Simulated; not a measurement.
# F on Ca(111): change of the work function

Wanted: Δφ(θ) for F/Ca(111), starting from the bridge site.

Main program and level: unnamed code; plane-wave DFT, RPBE, built-in PAW, in the first sound run; inputs show where later runs differ.

## Step 1: The starting structure

The cell holds 4 atoms: 4 Ca. Cell: a = 3.946 Å, b = 3.946 Å, c = 27.665 Å, α = 90.0°, β = 90.0°, γ = 60.0°. Vacuum lies along c.

## Step 2: The clean slab

The bare slab comes first, as the zero from which every change is counted. The two lowest layers are held at bulk places and the upper ones relax. The dipole correction removes the false field that a one-sided slab makes across the periodic vacuum, so each face gets a flat vacuum level of its own.

Contents of input.yaml:

```yaml
crystal:
  lattice:
    - [3.945655839, 0.0, 0.0]
    - [1.9728279195, 3.4170381912, 0.0]
    - [0.0, 0.0, 27.6648435062]
  atoms:
    - { symbol: Ca, position: [0.0, 0.0, 0.3253226427] }
    - { symbol: Ca, position: [0.3333333333, 0.3333333333, 0.4417742142] }
    - { symbol: Ca, position: [0.6666666667, 0.6666666667, 0.5582257858] }
    - { symbol: Ca, position: [0.0, 0.0, 0.6746773573] }
kpoints:
  mp_grid: { grid: [9, 9, 1] }
hamiltonian:
  xc: rpbe
scf:
  occupations: { method: fermi_dirac, width: 0.1 }
  convergence: { dr2_threshold: 1.0e-08 }
efield:
  axis: 3
  dipole_correction: true
  ramp_position: 0.97
  ramp_width: 0.06
relax:
  f_tol: 0.02
  max_steps: 60
  constraints: [{ sites: [0, 1] }]
output:
  write_potential: true
  write_density: true
  volumetric_format: npy
```

On the command line:

```console
$ dft run input.yaml --threads 4 --pin off --max-ram 12288MiB --backend cpu --events-out ev --progress --plain --runs-dir out
```

Numbers of over 12 decimals in the logs are rounded to 6 here.

What it wrote:

```text
Engine: dft, x86_64-unknown-linux-gnu
Pseudopotentials: kind: paw
Pseudopotential: Ca, paw, valence charge 10, recommended cutoff 420 eV (normal), Ca.paw
Functional definition: RPBE
  parameter kappa = 0.804
  parameter beta = 0.066725
  exchange = rpbe_x(kappa = kappa, mu = beta*pi^2/3)
  correlation = pbe_c(beta = beta)
Crystal: 4 atoms, lattice volume = 372.990 Å³
Basis set: ecut = 420 eV, 7365 PW (Γ), exchange–correlation on 54×54×384 points (8 copies of the dense FFT grid, shifted against one another)
Bands: 24, of which v1, the nominal top of the filled ones, is band 20 counted from 1 (19 counted from 0)
Symmetry: 6 space group operations
k-points: 12 of 81 (time reversal used)
Non-local potential: Ca, projectors of the file, l = 0: 3, l = 1: 2, l = 2: 2
PAW form: soft (Blöchl's): semilocal exchange-correlation on the pseudo side does not see the compensation charge
PAW frozen core: Ca, regenerated for the run's functional, and the local potential with it (the file was generated under x = pbe(κ = 0.804, μ = 0.219515), c = pbe(β = 0.066725))
PAW one-centre angular grid: Ca, 110 points (default); XC on 64 Gauss nodes
Initial density: superposition of atomic densities (neutral atoms: chi_scale 0, normalization atom), corrected by the library's trained network
Initial wavefunctions: pseudopotential atomic-orbital guess
Functional: x = rpbe, c = pbe(β = 0.066725)
SCF iter   1: F=—  HF=-7284.248138 eV  |F-HF|=—  |Δ(HF+E_count)|=         —  Δρ=2.31e-3  dr2=6.36e-1  ethr=1.77e-3  p=0.000 e·Å  D=7.51e-14 V/Å  ΔV_dip=-0.00 eV  dr2_dipole=5.28e-9  V_vac-E_F(+/−)=2.78/2.78 eV  ⟨swp⟩=12.7  Hψ=3788  notcnv=0
efield: sawtooth ramp at fractional position 0.9700 (set: `efield.ramp_position`, or a place that a band, a saddle search or an elastic batch's reference lends), width 0.0600; the density the first Hamiltonian is built on has a dipole p = 0.000 e·Å; the dipole correction subtracts the counter field D = 7.51e-14 V/Å, which shifts the + side's vacuum level by -0.00 eV against the − side's; the planar-averaged density in the ramp window peaks in size at 1.4e-6 e/Å³
automatic band count: the SCF goes on with 28 bands, as 24 were too few: the levels above may hold too much charge
preconditioner: auto → LDOS  [metal: Δε(μ)=0.005 eV  Ē_g=2.317 eV  σ=0.100 eV  W_gap=0.01  n_scr=34 (ndim 8)  ℏωp=5.4 eV  f_vac=0.472  D(μ)=6.49/eV (n_scr^D=14)  β→1.0]
SCF iter   2: F=—  HF=-7284.227623 eV  |F-HF|=—  |Δ(HF+E_count)|=   2.05e-2  Δρ=8.40e-4  dr2=1.13e-2  ethr=1.59e-3  p=0.000 e·Å  D=1.16e-6 V/Å  ΔV_dip=-0.00 eV  dr2_dipole=1.03e-8  V_vac-E_F(+/−)=2.91/2.91 eV  ⟨swp⟩=1.2  Hψ=437  notcnv=0
SCF iter   3: F=—  HF=-7284.228242 eV  |F-HF|=—  |Δ(HF+E_count)|=   6.19e-4  Δρ=7.43e-4  dr2=8.35e-3  ethr=2.83e-5  p=-0.000 e·Å  D=-8.57e-7 V/Å  ΔV_dip=0.00 eV  dr2_dipole=1.24e-11  V_vac-E_F(+/−)=2.92/2.92 eV  ⟨swp⟩=2.0  Hψ=543  notcnv=0
SCF iter   4: F=—  HF=-7284.227392 eV  |F-HF|=—  |Δ(HF+E_count)|=   8.49e-4  Δρ=1.35e-4  dr2=1.16e-4  ethr=2.09e-5  p=-0.000 e·Å  D=-2.43e-7 V/Å  ΔV_dip=0.00 eV  dr2_dipole=1.29e-10  V_vac-E_F(+/−)=2.93/2.93 eV  ⟨swp⟩=2.0  Hψ=417  notcnv=0
SCF iter   5: F=—  HF=-7284.227425 eV  |F-HF|=—  |Δ(HF+E_count)|=   3.30e-5  Δρ=3.34e-5  dr2=7.62e-6  ethr=2.89e-7  p=-0.000 e·Å  D=-6.99e-8 V/Å  ΔV_dip=0.00 eV  dr2_dipole=2.13e-10  V_vac-E_F(+/−)=2.94/2.94 eV  ⟨swp⟩=2.0  Hψ=571  notcnv=0
SCF iter   6: F=—  HF=-7284.227606 eV  |F-HF|=—  |Δ(HF+E_count)|=   1.81e-4  Δρ=1.29e-5  dr2=1.19e-6  ethr=1.90e-8  p=-0.000 e·Å  D=-2.96e-8 V/Å  ΔV_dip=0.00 eV  dr2_dipole=3.60e-13  V_vac-E_F(+/−)=2.95/2.95 eV  ⟨swp⟩=2.0  Hψ=553  notcnv=0
SCF iter   7: F=—  HF=-7284.227606 eV  |F-HF|=—  |Δ(HF+E_count)|=   1.54e-7  Δρ=6.65e-6  dr2=3.60e-7  ethr=2.98e-9  p=0.000 e·Å  D=3.07e-8 V/Å  ΔV_dip=-0.00 eV  dr2_dipole=5.04e-12  V_vac-E_F(+/−)=2.95/2.95 eV  ⟨swp⟩=2.0  Hψ=535  notcnv=0
SCF iter   8: F=—  HF=-7284.227606 eV  |F-HF|=—  |Δ(HF+E_count)|=   6.90e-9  Δρ=1.37e-6  dr2=3.91e-8  ethr=8.99e-10  p=0.000 e·Å  D=1.46e-8 V/Å  ΔV_dip=-0.00 eV  dr2_dipole=7.57e-13  V_vac-E_F(+/−)=2.95/2.95 eV  ⟨swp⟩=2.0  Hψ=461  notcnv=0
SCF iter   9: F=-7284.227606 eV  HF=-7284.227606 eV  |F-HF|=4.44e-9  |Δ(HF+E_count)|=   1.96e-8  Δρ=5.87e-7  dr2=7.99e-9  ethr=2.50e-11  p=0.000 e·Å  D=9.92e-11 V/Å  ΔV_dip=-0.00 eV  dr2_dipole=5.69e-17  V_vac-E_F(+/−)=2.95/2.95 eV  ⟨swp⟩=8.3  Hψ=1926  notcnv=0
SCF 1 converged in 9 iterations: F = -7284.227606 eV  dr2 = 7.99e-9
  greatest PAW one-centre occupation: 0.995 electrons in one spin orbital (limit 2), on the Ca atom at site 3 (counted from 0), in its partial waves of l = 0
relax step   1: F+E_penalty+E_count = -7284.22760610 eV  Δ(F+E_penalty+E_count) = +0.000e0 eV  max|allowed force component| = 5.639e-2 eV/Å  Δτ_max = 0.0000 Å  (9 SCF iters, accepted)
Bands: 28, of which v1, the nominal top of the filled ones, is band 20 counted from 1 (19 counted from 0)
Initial density: handed on by an earlier stage of this run
Initial wavefunctions: those handed on with the density
iter 1 solved again at ethr=1.60e-5 eV; its pass at ethr=3.10e-3 eV (dr2=6.41e-3 eV) is discarded
SCF iter   1: F=—  HF=-7284.228451 eV  |F-HF|=—  |Δ(HF+E_count)|=         —  Δρ=2.71e-4  dr2=7.39e-3  ethr=1.60e-5  p=-0.000 e·Å  D=-4.54e-9 V/Å  ΔV_dip=0.00 eV  dr2_dipole=1.94e-3  V_vac-E_F(+/−)=2.95/2.95 eV  ⟨swp⟩=2.0  Hψ=1089  notcnv=0
efield: sawtooth ramp at fractional position 0.9700 (set: `efield.ramp_position`, or a place that a band, a saddle search or an elastic batch's reference lends), width 0.0600; the density the first Hamiltonian is built on has a dipole p = -0.000 e·Å; the dipole correction subtracts the counter field D = -4.54e-9 V/Å, which shifts the + side's vacuum level by +0.00 eV against the − side's; the planar-averaged density in the ramp window peaks in size at 7.9e-7 e/Å³
preconditioner: auto → LDOS  [metal: Δε(μ)=0.050 eV  Ē_g=2.353 eV  σ=0.100 eV  W_gap=0.12  n_scr=34 (ndim 8)  ℏωp=5.4 eV  f_vac=0.473  D(μ)=6.26/eV (n_scr^D=14)  β→1.0]
SCF iter   2: F=—  HF=-7284.228173 eV  |F-HF|=—  |Δ(HF+E_count)|=   2.78e-4  Δρ=9.54e-5  dr2=8.64e-5  ethr=1.60e-5  p=0.000 e·Å  D=1.17e-5 V/Å  ΔV_dip=-0.00 eV  dr2_dipole=1.55e-7  V_vac-E_F(+/−)=2.95/2.95 eV  ⟨swp⟩=1.0  Hψ=336  notcnv=0
SCF iter   3: F=—  HF=-7284.228184 eV  |F-HF|=—  |Δ(HF+E_count)|=   1.08e-5  Δρ=7.01e-5  dr2=5.87e-5  ethr=2.16e-7  p=0.000 e·Å  D=4.96e-5 V/Å  ΔV_dip=-0.00 eV  dr2_dipole=2.75e-6  V_vac-E_F(+/−)=2.95/2.95 eV  ⟨swp⟩=2.0  Hψ=475  notcnv=0
SCF iter   4: F=—  HF=-7284.228174 eV  |F-HF|=—  |Δ(HF+E_count)|=   1.02e-5  Δρ=1.79e-5  dr2=1.08e-5  ethr=1.47e-7  p=0.000 e·Å  D=8.20e-5 V/Å  ΔV_dip=-0.00 eV  dr2_dipole=7.24e-7  V_vac-E_F(+/−)=2.95/2.95 eV  ⟨swp⟩=2.0  Hψ=374  notcnv=0
SCF iter   5: F=—  HF=-7284.228178 eV  |F-HF|=—  |Δ(HF+E_count)|=   4.02e-6  Δρ=4.99e-6  dr2=3.60e-7  ethr=2.69e-8  p=0.000 e·Å  D=1.20e-4 V/Å  ΔV_dip=-0.00 eV  dr2_dipole=1.22e-8  V_vac-E_F(+/−)=2.95/2.95 eV  ⟨swp⟩=1.1  Hψ=337  notcnv=0
SCF iter   6: F=—  HF=-7284.228353 eV  |F-HF|=—  |Δ(HF+E_count)|=   1.75e-4  Δρ=1.12e-6  dr2=1.25e-8  ethr=9.01e-10  p=0.000 e·Å  D=1.39e-4 V/Å  ΔV_dip=-0.00 eV  dr2_dipole=2.84e-11  V_vac-E_F(+/−)=2.95/2.95 eV  ⟨swp⟩=2.1  Hψ=431  notcnv=0
SCF iter   7: F=-7284.228353 eV  HF=-7284.228353 eV  |F-HF|=2.68e-9  |Δ(HF+E_count)|=   2.45e-9  Δρ=7.09e-7  dr2=3.50e-9  ethr=2.50e-11  p=0.000 e·Å  D=1.46e-4 V/Å  ΔV_dip=-0.00 eV  dr2_dipole=1.67e-10  V_vac-E_F(+/−)=2.95/2.95 eV  ⟨swp⟩=8.7  Hψ=1990  notcnv=0
SCF 2 converged in 7 iterations: F = -7284.228353 eV  dr2 = 3.50e-9
relax step   2: F+E_penalty+E_count = -7284.22835303 eV  Δ(F+E_penalty+E_count) = -7.469e-4 eV  max|allowed force component| = 2.562e-2 eV/Å  Δτ_max = 0.0206 Å  (7 SCF iters, accepted)
SCF iter   1: F=—  HF=-7284.228488 eV  |F-HF|=—  |Δ(HF+E_count)|=         —  Δρ=1.98e-4  dr2=3.62e-3  ethr=8.60e-5  p=0.000 e·Å  D=1.46e-4 V/Å  ΔV_dip=-0.00 eV  dr2_dipole=7.83e-4  V_vac-E_F(+/−)=2.95/2.95 eV  ⟨swp⟩=2.7  Hψ=677  notcnv=0
efield: sawtooth ramp at fractional position 0.9700 (set: `efield.ramp_position`, or a place that a band, a saddle search or an elastic batch's reference lends), width 0.0600; the density the first Hamiltonian is built on has a dipole p = 0.000 e·Å; the dipole correction subtracts the counter field D = 1.46e-4 V/Å, which shifts the + side's vacuum level by -0.00 eV against the − side's; the planar-averaged density in the ramp window peaks in size at 8.2e-7 e/Å³
SCF iter   2: F=—  HF=-7284.228366 eV  |F-HF|=—  |Δ(HF+E_count)|=   1.22e-4  Δρ=7.49e-5  dr2=9.41e-5  ethr=9.05e-6  p=0.000 e·Å  D=2.29e-4 V/Å  ΔV_dip=-0.01 eV  dr2_dipole=1.01e-5  V_vac-E_F(+/−)=2.94/2.95 eV  ⟨swp⟩=1.0  Hψ=432  notcnv=0
SCF iter   3: F=—  HF=-7284.228376 eV  |F-HF|=—  |Δ(HF+E_count)|=   9.87e-6  Δρ=5.61e-5  dr2=3.57e-5  ethr=2.35e-7  p=0.000 e·Å  D=2.30e-4 V/Å  ΔV_dip=-0.01 eV  dr2_dipole=2.41e-6  V_vac-E_F(+/−)=2.94/2.95 eV  ⟨swp⟩=2.0  Hψ=463  notcnv=0
SCF iter   4: F=—  HF=-7284.228372 eV  |F-HF|=—  |Δ(HF+E_count)|=   3.92e-6  Δρ=8.80e-6  dr2=1.01e-6  ethr=8.92e-8  p=0.001 e·Å  D=2.52e-4 V/Å  ΔV_dip=-0.01 eV  dr2_dipole=5.53e-8  V_vac-E_F(+/−)=2.94/2.95 eV  ⟨swp⟩=2.0  Hψ=408  notcnv=0
SCF iter   5: F=—  HF=-7284.228548 eV  |F-HF|=—  |Δ(HF+E_count)|=   1.76e-4  Δρ=3.21e-6  dr2=8.64e-8  ethr=2.53e-9  p=0.001 e·Å  D=2.71e-4 V/Å  ΔV_dip=-0.01 eV  dr2_dipole=9.51e-10  V_vac-E_F(+/−)=2.94/2.95 eV  ⟨swp⟩=2.0  Hψ=402  notcnv=0
SCF iter   6: F=—  HF=-7284.228548 eV  |F-HF|=—  |Δ(HF+E_count)|=   6.09e-8  Δρ=1.39e-6  dr2=1.48e-8  ethr=2.50e-11  p=0.001 e·Å  D=2.84e-4 V/Å  ΔV_dip=-0.01 eV  dr2_dipole=3.31e-10  V_vac-E_F(+/−)=2.94/2.95 eV  ⟨swp⟩=9.3  Hψ=2093  notcnv=0
SCF iter   7: F=-7284.228548 eV  HF=-7284.228548 eV  |F-HF|=2.68e-10  |Δ(HF+E_count)|=   1.53e-9  Δρ=3.05e-7  dr2=6.81e-10  ethr=2.50e-11  p=0.001 e·Å  D=2.87e-4 V/Å  ΔV_dip=-0.01 eV  dr2_dipole=1.74e-12  V_vac-E_F(+/−)=2.94/2.95 eV  ⟨swp⟩=8.0  Hψ=1831  notcnv=0
SCF 3 converged in 7 iterations: F = -7284.228548 eV  dr2 = 6.81e-10
relax step   3: F+E_penalty+E_count = -7284.22854819 eV  Δ(F+E_penalty+E_count) = -1.952e-4 eV  max|allowed force component| = 1.907e-3 eV/Å  Δτ_max = 0.0144 Å  (7 SCF iters, accepted)
NSCF: frozen V_eff on 12 k-points
the search or the solves at the SCF's close seem to have found levels that the self-consistency loop had missed (the run counts 1). By its estimate they hold 6.97e-8 electrons. The energies and the density leave them out; if the run goes on with those levels, later outputs use occupations computed again with them
WARN: The output density's exchange-correlation potential varies sharply where the density is thin. Do not read a vacuum level from v_tot or v_xc, or from such a field of the output density. On a cell that repeats whose density bears no net charge and no dipole along the vacuum's axis use v_es (v_loc + v_h of the components); under efield.dipole_correction with no amplitude use v_es + v_field, which holds any externa [...]
SCF converged after 7 iterations
Free energy (F): -7284.228548 eV
Harris-Foulkes:  -7284.228548 eV  (|F-HF|=2.68e-10)
Internal energy: -7284.031979 eV  (E = F + TS)
E sigma→0 (E₀):  -7284.130263 eV
Entropy (-TS):   -0.196570 eV (-49.142 meV/atom)
Fermi energy:    0.808383 eV
Dipole field:    D = 0.000286 V/Å  (p = 0.000590 e·Å, saw-weighted, corrected)
Work function:   Φ+ = 2.9424 eV   Φ− = 2.9504 eV
Levels:          The Fermi level and band energies are counted from a zero that moves with the ramp; work functions are not
--- Per-component energies (eV) ---
  E_band       = -877.355515
  E_kinetic    = 1100.747259
  E_local      = -18123.749147  (includes V_loc(G=0)·N_el)
  E_nonlocal   = 250.070674
  E_hartree    = 8413.773687
  E_xc         = -544.888498
  E_vxc        = -676.574425  (∫ρ·V_xc dr)
  E_paw        = -3447.610246  (= ΣΔE_a)
  E_vpaw       = -255.396579  (= ΣTr[D̂ρ^β])
  E_aug_tail   = -0.000026  (compensation charges beyond the density's cutoff)
  E_efield     = 0.000000  (sawtooth field / dipole correction)
  E_vefield    = -0.000113  (∫n·V_field dr)
  E_ewald      = 5067.829284
  E_core_change = -0.204966  (= ΣΔE_core)
  E_smearing   = -0.196570  (= −TS)
  E_closure    = 0.000000  (closes the sum)
  Σ components = -7284.228548   (vs F -7284.228548, Δ=0.00e0)
--- Forces (eV/Å), atoms counted from 1 ---
  atom   1  Ca     0.00000000     0.00000000     0.02791138
  atom   2  Ca    -0.00000000     0.00000000    -0.02745473
  atom   3  Ca    -0.00000000    -0.00000000     0.00146315
  atom   4  Ca     0.00000000    -0.00000000    -0.00190701
  max |Σ_I F_I| component: 1.28e-5 eV/Å
--- Band table (eV; the first three rows and the last of 12) ---
  k-point 0: bands = [... 16 lower, -3.0163, -2.5435, -1.7389, -0.7939, 0.6812, 1.2217, 1.7194, 2.3067, ... 4 higher]
  k-point 1: bands = [... 16 lower, -2.8360, -2.3668, -1.5669, -0.6239, 0.7292, 1.2997, 1.7764, 2.3130, ... 4 higher]
  k-point 2: bands = [... 16 lower, -2.3137, -1.8581, -1.0778, -0.1511, 0.8663, 1.4830, 1.8419, 2.1520, ... 4 higher]
  k-point 11: bands = [... 16 lower, 0.6506, 0.6532, 0.6917, 0.8806, 0.8825, 1.1147, 1.4477, 1.4501, ... 4 higher]
--- Relaxed structure (3 steps of the walk, 3 accepted, 0 SCFs on fresh bases) ---
  F+E_penalty+E_count = -7284.22854819 eV   max|allowed force component| = 1.907e-3 eV/Å
  atoms:
    - { symbol: Ca, position: [0.0, 0.0, 0.3253226427] }
    - { symbol: Ca, position: [0.333333, 0.333333, 0.4417742142] }
    - { symbol: Ca, position: [0.666667, 0.666667, 0.559488] }
    - { symbol: Ca, position: [0, 0, 0.674842] }
```

Run time: 13 s. Hardware: 4 threads of Intel Xeon Platinum 8259CL at 2.50GHz (Skylake/Cascade Lake), shared host; peak memory 0.69 GiB.

The steps of the relaxation:

```csv
step,energy less that of the first step (eV),largest force component (eV/Å)
1,0.0000,0.0564
2,-0.0007,0.0256
3,-0.0009,0.0019
```

The run keeps the 6 symmetry operations that it works with, so distortions that break them were not tested.

The atoms that moved most (Å):

```csv
atom,dx,dy,dz,length
Ca3,0.000,0.000,0.035,0.035
```

The relaxed structure:

```xyz
4
Lattice="3.9457 0.0000 0.0000 1.9728 3.4170 0.0000 0.0000 0.0000 27.6648" Properties=species:S:1:pos:R:3
Ca    0.0000    0.0000    9.0000
Ca    1.9728    1.1390   12.2216
Ca    3.9457    2.2780   15.4782
Ca    0.0000    0.0000   18.6694
```

This step gave:

| Item | Value |
| --- | --- |
| energy at zero smearing | -7284.1303 eV |
| work function, upper face | 2.942 eV |
| dipole along the normal | 5.90e-4 e·Å |

Running mean over 3.222 Å of the planar mean; the ramp of the sawtooth is left out. The electron's electrostatic potential energy less the Fermi level by z:

```csv
z (Å),electron's electrostatic potential energy less the Fermi level (eV)
4,2.94
5,2.89
6,2.58
7,0.964
8,-2.40
9,-3.15
10,-2.98
11,-2.92
12,-2.93
13,-2.89
14,-2.80
15,-2.90
16,-2.94
17,-3.04
18,-3.07
19,-3.10
20,-1.48
21,1.80
22,2.73
23,2.91
24,2.94
```

The relaxation took 3 steps and lowered the energy by 9.4e-4 eV; the largest force on the free atoms ends at 0.0019 eV/Å.

The work function of the upper face is 2.94 eV.

(Continued in part 2 of 5.)

[Logs are printed without paths, hosts, clocks, repeated set-up lines and the standing remarks that a program may print on its own settings, such as how far it seeks lower states.]

[Hosts, paths, dates, database ids (printed as entryN), source tags and the programs' standing remarks are cut or masked in the printed files.]

[Maps of the electrostatic potential energy from the program leave out the sawtooth potential of an applied field or a dipole correction, so their vacuum need not be flat; planar profiles and work functions include it.]
